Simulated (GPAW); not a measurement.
Computed results, one entry a study.

```xyz
3
Lattice="3.466 0.000 0.000 -1.733 3.002 0.000 0.000 0.000 21.391" Properties=species:S:1:pos:R:3 subject="Screening of a field by 2H-TiBr2 monolayer" method="GPAW, PAW setups; slab in vacuum (and 2 further levels or steps)" program="GPAW 26.7.0" settings_of_one_run="mode pw, cutoff 400 eV, PBE, k mesh (9, 9), fermi-dirac smearing, smearing width 0.05 eV, nbands 160, dipole on, probe 6.8 Å, vac 9 Å" cost="9 runs, 5.9 min in all on 1 thread of AMD EPYC 9R14 (Zen 4), shared host (the runs of this entry)" notes="This run has no spin polarisation, although Ti can carry a moment. The layer’s cell and atoms come from the relaxation; spin-orbit coupling and temperature are left out." work_function_upper_and_lower_face_fermi_level_placed_in_the_gap_by_the_smearing="3.540 and 3.545 eV" ionisation_energy_from_the_upper_face_highest_filled_level_on_the_mesh="3.89 eV" electron_affinity_from_the_upper_face_lowest_empty_kohn_sham_level_on_the_mesh="3.10 eV" dipole_along_the_normal="2.7e-4 e Å" induced_dipole_per_field="0.298 e Å per V/Å" out_of_plane_polarisability_per_area_alpha_eps_0_a="5.18 Å"
Br    0.000    2.001    9.000
Ti    0.000    0.000   10.695
Br    0.000    2.001   12.391
```

[Logs are printed without paths, hosts, clocks, repeated set-up lines and the standing remarks that a program may print on its own settings, such as how far it seeks lower states.]

[Hosts, paths, dates, database ids (printed as entryN), source tags and the programs' standing remarks are cut or masked in the printed files.]
